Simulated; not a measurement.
Planning a run of the program on GaSe (GaSe-type monolayer). The input:

```yaml
crystal:
  lattice:
    - [3.8169664597, 0.0, 0.0]
    - [-1.9084832298, 3.3055899195, 0.0]
    - [0.0, 0.0, 32.8]
  atoms:
    - { symbol: Ga, position: [0.3333333333, 0.6666666667, 0.537629852] }
    - { symbol: Ga, position: [0.3333333333, 0.6666666667, 0.462370148] }
    - { symbol: Se, position: [0.6666666667, 0.3333333333, 0.5733287858] }
    - { symbol: Se, position: [0.6666666667, 0.3333333333, 0.4266712142] }
  periodic: [true, true, false]
kpoints:
  mp_grid: { grid: [6, 6, 1] }
hamiltonian:
  xc: pbe
  pseudopotentials: { kind: paw, paw: { folder: "./paw" } }
scf:
  occupations: { method: fixed }
gw:
  n_empty_bands: 503
  ecut_chi: 66.0
  qp_bands: [v2, c2]
  qp_kpoints: band_edges
  screening: { model: godby_needs }
```

```sh
dft run input.yaml --threads 3 --pin off --max-ram 92160MiB --backend cuda --events-out ev --progress --plain --runs-dir out --devices 1 --max-vram 13GiB
```

How long will it take on 1 × NVIDIA H100 80GB HBM3 (shared by 6 runs) with 3 threads of AMD EPYC 7R13 (Zen 3), shared host, and how much memory?

It took 56 s; on shared hardware allow 28 s to 1.9 min. Peak host memory was 2.7 GiB. The sizes that set the cost: 8089 plane waves a state, 7 irreducible k points, 532 bands summed, 541 plane waves in the screening and 9 SCF cycles.

The screening grows as filled bands × empty bands × pairs of k points, times the square of the screening basis for the matrix.

[Paths, hosts, dates, memory and timing lines, banners, echoed tables and standing remarks are left out of the program output.]

[Logs are printed without paths, hosts, clocks, repeated set-up lines and the standing remarks that a program may print on its own settings, such as how far it seeks lower states.]

[Runs of the session that timed out or met a known fault of the program may be left out.]

[Cells called generated may have been cut or substituted from an entry of the Crystallography Open Database or the Materials Project.]

[Hosts, paths, dates, database ids (printed as entryN), source tags and the programs' standing remarks are cut or masked in the printed files.]
